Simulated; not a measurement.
# Ba8Pb3Si5 (Si on 62 % of the Pb sites, one arrangement): spectral function in the small cell's zone, part 3 of 3

Wanted: the spectral function A(k,E) of Ba8Pb3Si5 (Si on 62 % of the Pb sites, one arrangement) along the parent's path.

DFT, PBEsol, plane-wave PAW, default files, scalar-relativistic (the session's first sound run).

So far. Step 3 (Unfolding onto the small cell): The largest force component on a free atom is 0.039 eV/Å, a little over the usual target of 0.03 eV/Å. At the Fermi level the DOS is 5.19 states/eV a cell.

The structure was built from a prototype and need not be the compound's stable phase.

## (4) With spin–orbit coupling

This step: DFT, PBEsol, plane-wave PAW, default files, with spin-orbit coupling.

Spin–orbit coupling splits and shifts levels of heavy atoms, so the bands are solved again with spinors.

Contents of input.yaml:

```yaml
crystal:
  lattice:
    - [-2.5814938482, 6.1256033768, -4.417381095]
    - [-2.5814938482, 6.1256033768, 4.417381095]
    - [7.7444815445, 6.1256033768, 0.0]
  atoms:
    - { symbol: Pb, position: [0.0696946382, 0.7975762506, 0.2839223383] }
    - { symbol: Pb, position: [0.2996827684, 0.0524610515, 0.791914329] }
    - { symbol: Si, position: [0.5289047304, 0.3072486141, 0.2825743868] }
    - { symbol: Si, position: [0.7946863682, 0.5418005102, 0.7732399621] }
    - { symbol: Si, position: [0.2160245436, 0.4388564778, 0.2199283769] }
    - { symbol: Si, position: [0.4732160817, 0.688661481, 0.715288355] }
    - { symbol: Pb, position: [0.6803873566, 0.9511096196, 0.2108421898] }
    - { symbol: Si, position: [0.9351693846, 0.2201822669, 0.7203472382] }
    - { symbol: Ba, position: [0.2651997318, 0.031128878, 0.4417470311] }
    - { symbol: Ba, position: [0.5222624762, 0.2870618037, 0.9279675845] }
    - { symbol: Ba, position: [0.7712600931, 0.5116077554, 0.4367921119] }
    - { symbol: Ba, position: [0.0296689786, 0.7677124363, 0.9219446753] }
    - { symbol: Ba, position: [0.967120565, 0.2434387324, 0.0691141787] }
    - { symbol: Ba, position: [0.2298289305, 0.4765928264, 0.5708018118] }
    - { symbol: Ba, position: [0.489910217, 0.7076562149, 0.0617647255] }
    - { symbol: Ba, position: [0.7269831362, 0.9769050811, 0.5718107051] }
kpoints:
  mp_grid: { grid: [4, 4, 4] }
scf:
  occupations: { method: fermi_dirac, width: 0.05 }
  n_extra_bands: 56
hamiltonian:
  xc: pbesol
  pseudopotentials: { kind: paw_fr }
output:
  forces: true
  stress: true
  eigenstates:
    kpoints:
      - [0.0, 0.0, 0.0]
      - [0.08333333, 0.08333333, 0.08333333]
      - [0.16666667, 0.16666667, 0.16666667]
      - [0.25, 0.25, 0.25]
      - [0.33333333, 0.33333333, 0.33333333]
      - [0.41666667, 0.41666667, 0.41666667]
      # [... 34 more points ...]
      - [-0.03426667, -0.03426667, -0.3972]
      - [0.0, 0.0, 0.5]
    e_range: [-9.0, 4.0]
    unfold: { supercell_matrix: [[-1, 0, -1], [-1, 0, 1], [1, 2, 0]] }
magnetization:
  noncollinear: true
  spin_orbit: true
```

Command:

```sh
dft run input.yaml --threads 8 --pin off --max-ram 12288MiB --backend cpu --events-out ev --progress --plain --runs-dir out
```

Numbers of over 12 decimals in the logs are rounded to 6 here.

The program printed:

```text
[...]
non-collinear run that drives no moment, with spin-orbit: no starting moment large enough to seed its density (crystal.atoms[].spin), no starting occupations that ask for one, no magnetisation constraint and no magnetic field, so the semilocal B_xc is pinned to zero
Crystal: 16 atoms, lattice volume = 558.824 Å³
Basis set: ecut = 420 eV, 10937 PW (Γ), exchange–correlation on 108×108×144 points (8 copies of the dense FFT grid, shifted against one another)
Bands: 198, of which v1, the nominal top of the filled ones, is band 142 counted from 1 (141 counted from 0)
Symmetry: 1 space group operations + 1 with time reversal
[...]
k-points: 36 of 64 (time reversal used)
Projection manifold: j_resolved (fully-relativistic pseudo-atomic orbitals)
[...]
SCF iter   1: F=—  HF=-85446.782780 eV  |F-HF|=—  |Δ(HF+E_count)|=         —  Δρ=4.91e-2  dr2=7.36e1  dr2_m=0.00e0 (ungated)  ethr=3.10e-3  |M|=0.00e0 ∫|m|=0.00e0 μB  |m|>n=0.0e0 m-floor=0.0e0 τ_xc=0.0e0  β_m=0.30  ⟨swp⟩=12.4  Hψ=47775  notcnv=0  defer=806
[...]
spin=Noncollinear: Kerker preconditioning applied to the charge; magnetization (m_x, m_y, m_z) channels mix plain (no charge-response kernel on spin).
SCF iter   2: F=—  HF=-85439.242375 eV  |F-HF|=—  |Δ(HF+E_count)|=    7.54e0  Δρ=3.29e-2  dr2=3.57e1  dr2_m=0.00e0 (ungated)  ethr=3.10e-3  |M|=0.00e0 ∫|m|=0.00e0 μB  |m|>n=0.0e0 m-floor=0.0e0 τ_xc=0.0e0  β_m=0.60  ⟨swp⟩=3.7  Hψ=12983  notcnv=0  defer=1108
[...]
SCF iter  11: F=-85432.026755 eV  HF=-85432.026755 eV  |F-HF|=1.87e-8  |Δ(HF+E_count)|=   1.67e-8  Δρ=9.77e-7  dr2=2.86e-8  dr2_m=0.00e0 (ungated)  ethr=7.04e-11  |M|=0.00e0 ∫|m|=0.00e0 μB  |m|>n=0.0e0 m-floor=0.0e0 τ_xc=0.0e0  ⟨swp⟩=28.6  Hψ=46283  notcnv=0
SCF 1 converged in 11 iterations: F = -85432.026755 eV  dr2 = 2.86e-8
[...]
SCF converged after 11 iterations
Magnetization: |M| = 0.0000 μB,  M = (+0.0000, +0.0000, +0.0000) μB
Absolute magnetization: 0.0000 μB (∫|m|)
  site 0: m = (+0.0000, +0.0000, +0.0000) μB, |m| = 0.0000 μB  (R = 1.16 Å)
  site 1: m = (+0.0000, +0.0000, +0.0000) μB, |m| = 0.0000 μB  (R = 1.18 Å)
  site 2: m = (+0.0000, +0.0000, +0.0000) μB, |m| = 0.0000 μB  (R = 1.02 Å)
  site 3: m = (+0.0000, +0.0000, +0.0000) μB, |m| = 0.0000 μB  (R = 1.03 Å)
  site 4: m = (+0.0000, +0.0000, +0.0000) μB, |m| = 0.0000 μB  (R = 1.02 Å)
  site 5: m = (+0.0000, +0.0000, +0.0000) μB, |m| = 0.0000 μB  (R = 1.04 Å)
  site 6: m = (+0.0000, +0.0000, +0.0000) μB, |m| = 0.0000 μB  (R = 1.16 Å)
  site 7: m = (+0.0000, +0.0000, +0.0000) μB, |m| = 0.0000 μB  (R = 1.03 Å)
  site 8: m = (+0.0000, +0.0000, +0.0000) μB, |m| = 0.0000 μB  (R = 1.41 Å)
  site 9: m = (+0.0000, +0.0000, +0.0000) μB, |m| = 0.0000 μB  (R = 1.38 Å)
  site 10: m = (+0.0000, +0.0000, +0.0000) μB, |m| = 0.0000 μB  (R = 1.39 Å)
  site 11: m = (+0.0000, +0.0000, +0.0000) μB, |m| = 0.0000 μB  (R = 1.47 Å)
  site 12: m = (+0.0000, +0.0000, +0.0000) μB, |m| = 0.0000 μB  (R = 1.44 Å)
  site 13: m = (+0.0000, +0.0000, +0.0000) μB, |m| = 0.0000 μB  (R = 1.42 Å)
  site 14: m = (+0.0000, +0.0000, +0.0000) μB, |m| = 0.0000 μB  (R = 1.40 Å)
  site 15: m = (+0.0000, +0.0000, +0.0000) μB, |m| = 0.0000 μB  (R = 1.44 Å)
Free energy (F): -85432.026755 eV
[...]
Internal energy: -85431.981439 eV  (E = F + TS)
E sigma→0 (E₀):  -85432.004097 eV
Entropy (-TS):   -0.045316 eV (-2.832 meV/atom)
Fermi energy:    8.324520 eV
[...]
--- Forces (eV/Å), atoms counted from 1 ---
  atom   1  Pb    -0.01716774     0.04671594     0.02297037
  atom   2  Pb     0.01466240     0.05223039     0.01175835
  atom   3  Si     0.00583047     0.01158826     0.04888793
  atom   4  Si    -0.00483599     0.00405372    -0.00218147
  atom   5  Si     0.00592269    -0.02137843    -0.04278118
  atom   6  Si    -0.01890312    -0.01668349    -0.06532881
  atom   7  Pb     0.00622236    -0.04758248    -0.03113402
  atom   8  Si    -0.00268044    -0.02375214     0.05524608
  atom   9  Ba    -0.00600883     0.01359170    -0.01370023
  atom  10  Ba     0.01979878    -0.00435785    -0.01170582
  atom  11  Ba    -0.01672719     0.00143480     0.01820567
  atom  12  Ba     0.00885158     0.03314768     0.01575535
  atom  13  Ba     0.01181581    -0.00679882    -0.03531788
  atom  14  Ba    -0.01043904    -0.01798376    -0.00840323
  atom  15  Ba     0.00871120     0.00382855     0.03088598
  atom  16  Ba    -0.00504584    -0.02807123     0.00684434
  max |Σ_I F_I| component: 1.72e-5 eV/Å
--- Stress (GPa, compression-positive) ---
       -1.229933       0.002134      -0.044221
        0.002134      -0.867494       0.079206
       -0.044221       0.079206      -0.847881
  P = ⅓ Tr σ = -0.9818 GPa (-9.818 kbar)
--- Band table (eV; the first three rows and the last of 36) ---
  k-point 0: bands = [... 138 lower, 7.5914, 7.5914, 7.9518, 7.9518, 8.8025, 8.8025, 8.8188, 8.8188, ... 52 higher]
  k-point 1: bands = [... 138 lower, 7.6332, 7.6719, 7.9597, 7.9807, 8.6472, 8.7075, 8.8010, 8.8090, ... 52 higher]
  k-point 2: bands = [... 138 lower, 7.7522, 7.7522, 7.8423, 7.8423, 8.4453, 8.4453, 8.7291, 8.7291, ... 52 higher]
  k-point 35: bands = [... 138 lower, 7.5086, 7.5086, 7.8342, 7.8342, 8.2698, 8.2698, 8.5361, 8.5361, ... 52 higher]
```

It took 31 min on 8 threads of Arm Neoverse N1, shared host; peak memory 11 GiB.

This step gave:

```yaml
free_energy: -85432.0268 eV
energy_at_zero_smearing: -85432.0041 eV
smearing_term_ts: 0.04532 eV
fermi_energy: 8.325 eV
pressure: -0.9818 GPa
```

A(k,E), total over k along the path and E. Zero: Fermi level.

Ten even steps from '0' (0.1 eV⁻¹) to '9' (10.0 eV⁻¹), each cell a mean:
```
983244322233468553211002420210
347656444434543321343223430022
333444543466554523211232123115
433441124544434332000000002444
443111123321123332100011223564
112213332112221332233344332111
122233420011221122222111111100
222343333233322112211123333322
333333223322233322334432111123
333323322221123322333333211111
000001122211211111233322333333
000000001122100012100000001222
000000000000000000000000000000
000000000000000000000000000000
000000001110000000000000000000
111111111111111110000000000000
000110000000000000000000000000
000000000000000000000000000000
000000000000000000110000001111
000000000000000000011111111222
000000000000000000122222222111
000000000000000001100000000000
```
Columns: k along the path (Å⁻¹) from 0 to 3.66 (not evenly spaced); rows upwards: E (eV) from -8.7 to 3.36.

Peaks of A(k,E) at the labelled points: for each region the eleven nearest the zero at most, each over 6 % of that point's highest, and the highest may be left out; weight and spread sum the levels within three half widths or 0.3 eV, so near peaks share levels. Peaks of the spectral function, the first 40 of 62 rows:

| point | weight on | E (eV) | A (1/eV) | weight near the peak | rms spread of levels (eV) |
| --- | --- | --- | --- | --- | --- |
| Γ | total | -5.38 | 2.487 | 1.712 | 0.168 |
| Γ | total | -1.68 | 5.958 | 4.969 | 0.196 |
| Γ | total | -0.38 | 3.068 | 2.316 | 0.217 |
| Γ | total | 1.2 | 5.243 | 5.384 | 0.28 |
| Γ | total | 1.72 | 4.609 | 5.939 | 0.35 |
| Γ | total | 2.08 | 4.478 | 3.931 | 0.217 |
| Γ | total | 3.18 | 12.13 | 10.67 | 0.188 |
| Y | total | -7.82 | 0.618 | 0.402 | 0.101 |
| Y | total | -5.44 | 2.521 | 1.717 | 0.181 |
| Y | total | -1.62 | 4.713 | 4.04 | 0.298 |
| Y | total | -0.92 | 4.893 | 4.661 | 0.261 |
| Y | total | -0.5 | 4.245 | 5.93 | 0.368 |
| Y | total | -0.06 | 3.998 | 3.74 | 0.246 |
| Y | total | 1.6 | 7.242 | 5.645 | 0.133 |
| Y | total | 2.72 | 6.214 | 7.415 | 0.306 |
| C_0 | total | -7.78 | 0.63 | 0.371 | 0.104 |
| C_0 | total | -4.88 | 2.664 | 1.766 | 0.152 |
| C_0 | total | -2.66 | 3.25 | 2.555 | 0.194 |
| C_0 | total | -1.94 | 2.862 | 2.35 | 0.248 |
| C_0 | total | -1.04 | 5.182 | 4.301 | 0.187 |
| C_0 | total | 0.68 | 3.278 | 3.839 | 0.298 |
| C_0 | total | 1.12 | 4.276 | 4.892 | 0.327 |
| C_0 | total | 1.48 | 4.629 | 5.27 | 0.319 |
| C_0 | total | 1.9 | 4.39 | 5.754 | 0.386 |
| C_0 | total | 2.5 | 6.121 | 5.958 | 0.293 |
| SIGMA_0 | total | -7.78 | 0.63 | 0.371 | 0.104 |
| SIGMA_0 | total | -4.88 | 2.664 | 1.766 | 0.152 |
| SIGMA_0 | total | -2.66 | 3.25 | 2.555 | 0.194 |
| SIGMA_0 | total | -1.94 | 2.862 | 2.35 | 0.248 |
| SIGMA_0 | total | -1.04 | 5.182 | 4.301 | 0.187 |
| SIGMA_0 | total | 0.68 | 3.278 | 3.839 | 0.298 |
| SIGMA_0 | total | 1.12 | 4.276 | 4.892 | 0.327 |
| SIGMA_0 | total | 1.48 | 4.629 | 5.27 | 0.319 |
| SIGMA_0 | total | 1.9 | 4.39 | 5.754 | 0.386 |
| SIGMA_0 | total | 2.5 | 6.121 | 5.958 | 0.293 |
| Z | total | -7.74 | 3.384 | 2.501 | 0.103 |
| Z | total | -7.06 | 2.105 | 2.071 | 0.27 |
| Z | total | -5.32 | 0.427 | 0.263 | 0.147 |
| Z | total | -2.26 | 5.11 | 4.579 | 0.225 |
| Z | total | -1.42 | 5.492 | 4.478 | 0.233 |

Levels are drawn here with a half width of 0.2 eV, so heights of A(k,E) don't compare between steps with other widths.

## (5) What came out

| Item | Value |
| --- | --- |
| least gap of the main run, on its meshes and path | under 0.05 eV or none |
| weight of the stored levels near the edges (6 eV each way at most) held by levels of under half a state | 32 %, in 23.2 levels a point |
| strongest listed peak within 13 eV of the zero, at 1486.7 eV | 5.3 eV binding, mostly Si 3s |
| strongest listed peak within 13 eV of the zero, at 21.2 eV | 1.1 eV binding, led by Pb 6p |

**Reading.** In Ba8Pb3Si5 (Si on 62 % of the Pb sites, one arrangement), 34 % of the unfolded weight of the stored levels near the edges (6 eV each way at most) lies in levels of weight 0.8 or more, which follow one band of the small cell, and 32 % in levels under 0.5 (counting the strongest levels, 40 or so a point); close or degenerate levels can share a band's weight without a visible splitting, and the cell has no clear gap on its mesh. At 21.2 eV the valence spectrum has its highest listed peaks within 10.8 eV at 0.1 eV (Ba 5d*), 0.6 eV (Ba 5d*), 1.1 eV (mixed, Pb 6p leading), 1.9 eV (Pb 6p) and 2.1 eV (Pb 6p). The shell named is the one with most of the intensity, cross sections included, not always the one with most states there. In the main run, from 1486.7 eV towards hard X-rays the Ba 5s share grows by 8 points, as its cross section falls more slowly with photon energy than those of the shells it gains on. Semilocal functionals put filled localised shells such as Pb 5d too near the top of the filled states. Point labels of the unfolded spectra are those of the small cell's ideal zone; band tables of other cells use their own zones, and a strained cell shifts the points a little. One cell of 16 atoms and one direction of each star were sampled; over many such cells the split levels would merge into broadened bands.

[Logs are printed without paths, hosts, clocks, repeated set-up lines and the standing remarks that a program may print on its own settings, such as how far it seeks lower states.]

[Hosts, paths, dates, database ids (printed as entryN), source tags and the programs' standing remarks are cut or masked in the printed files.]

[Maps of the electrostatic potential energy from the program leave out the sawtooth potential of an applied field or a dipole correction, so their vacuum need not be flat; work functions include it.]
